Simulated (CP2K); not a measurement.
Consider benzofuran at its PBE geometry (Å).

```xyz
15

C    -1.8985   -0.7680   -0.0384
C    -2.0195    0.6221    0.1570
C    -0.8932    1.4458    0.2256
C     0.3391    0.8155    0.0907
O     1.5705    1.4368    0.1267
C     2.5043    0.4267   -0.0349
C     1.9221   -0.7955   -0.1721
C     0.4987   -0.5739   -0.0967
C    -0.6514   -1.3796   -0.1646
H    -2.8014   -1.3761   -0.0896
H    -3.0097    1.0650    0.2605
H    -0.9692    2.5208    0.3791
H     3.5374    0.7548   -0.0277
H     2.4427   -1.7377   -0.3047
H    -0.5720   -2.4566   -0.3108
```

Method: CP2K XAS_TDP, all-electron GAPW, PBEh(45%), aug-cc-pVDZ, TDA, GW2X-corrected core level, no relativity.

**Question.** Where do the C K-edge lines lie, and how strong are they?

Leading lines: C1 287.36 eV, C2 287.13 eV, C3 287.27 eV, C4 288.63 eV, C6 288.32 eV and C7 287.66 eV. The leading line of an atom is its first one with 35 % of the strongest within 2.5 eV of its lowest line over the strength cut. Core ionisation energies at this level: C4 293.07, C7 292.10, C3 292.04, C6 293.50, C1 291.77 and C2 291.84 eV.

The first six lines of each atom computed with a strength over 0.0015:

| atom | energy (eV) | states | strength, one atom | above the computed threshold |
| --- | --- | --- | --- | --- |
| C1 (bonded to 2 C and H) | 287.36 | 1 | 0.0505 |  |
|  | 289.88 | 1 | 0.0106 |  |
|  | 291.00 | 1 | 0.0021 |  |
|  | 291.69 | 1 | 0.0017 |  |
|  | 291.73 | 1 | 0.0039 |  |
|  | 292.51 | 1 | 0.0026 | yes |
| C2 (bonded to 2 C and H) | 287.13 | 1 | 0.0498 |  |
|  | 289.22 | 1 | 0.0017 |  |
|  | 289.95 | 1 | 0.0107 |  |
|  | 291.52 | 1 | 0.0039 |  |
|  | 292.56 | 2 | 0.0061 | yes |
|  | 292.69 | 1 | 0.0038 | yes |
| C3 (bonded to 2 C and H) | 287.27 | 1 | 0.0475 |  |
|  | 290.27 | 1 | 0.0109 |  |
|  | 291.16 | 1 | 0.0024 |  |
|  | 291.54 | 1 | 0.0025 |  |
|  | 291.71 | 1 | 0.0018 |  |
|  | 291.74 | 1 | 0.0020 |  |
| C4 (bonded to 2 C and O) | 288.63 | 1 | 0.0565 |  |
|  | 291.75 | 1 | 0.0087 |  |
|  | 291.96 | 1 | 0.0138 |  |
|  | 292.43 | 1 | 0.0044 |  |
|  | 292.83 | 1 | 0.0016 |  |
|  | 293.30 | 1 | 0.0085 | yes |
| C6 (bonded to C, O and H) | 288.32 | 1 | 0.0545 |  |
|  | 291.56 | 1 | 0.0174 |  |
|  | 292.28 | 1 | 0.0162 |  |
|  | 292.51 | 1 | 0.0024 |  |
|  | 292.61 | 1 | 0.0023 |  |
|  | 292.94 | 1 | 0.0051 |  |
| C7 (bonded to 2 C and H) | 287.66 | 1 | 0.0415 |  |
|  | 290.18 | 1 | 0.0089 |  |
|  | 290.26 | 1 | 0.0102 |  |
|  | 291.28 | 1 | 0.0024 |  |
|  | 291.81 | 1 | 0.0037 |  |
|  | 291.92 | 1 | 0.0035 |  |

Lines are vertical, at one geometry, with no vibrational structure. GW2X ionisation energies and lines can be off by 1 to 2 eV either way, and a good line position may hide errors that cancel. These values hold no scalar relativity, about 0.1 eV for C 1s. Rydberg lines, and the discretised continuum above threshold, depend on the basis and the box.

Run time: 86 s on 2 threads of Arm Neoverse V2, shared host (CP2K, core-level spectrum, PBEh(45%), all-electron, C8H6O, 15 atoms, basis aug-cc-pVDZ).

[Banner, clock and machine lines of the logs are left out without a mark of their own.]

[Logs are printed without paths, hosts, clocks, repeated set-up lines and the standing remarks that a program may print on its own settings, such as how far it seeks lower states.]

[Hosts, paths, dates, database ids (printed as entryN), source tags and the programs' standing remarks are cut or masked in the printed files.]
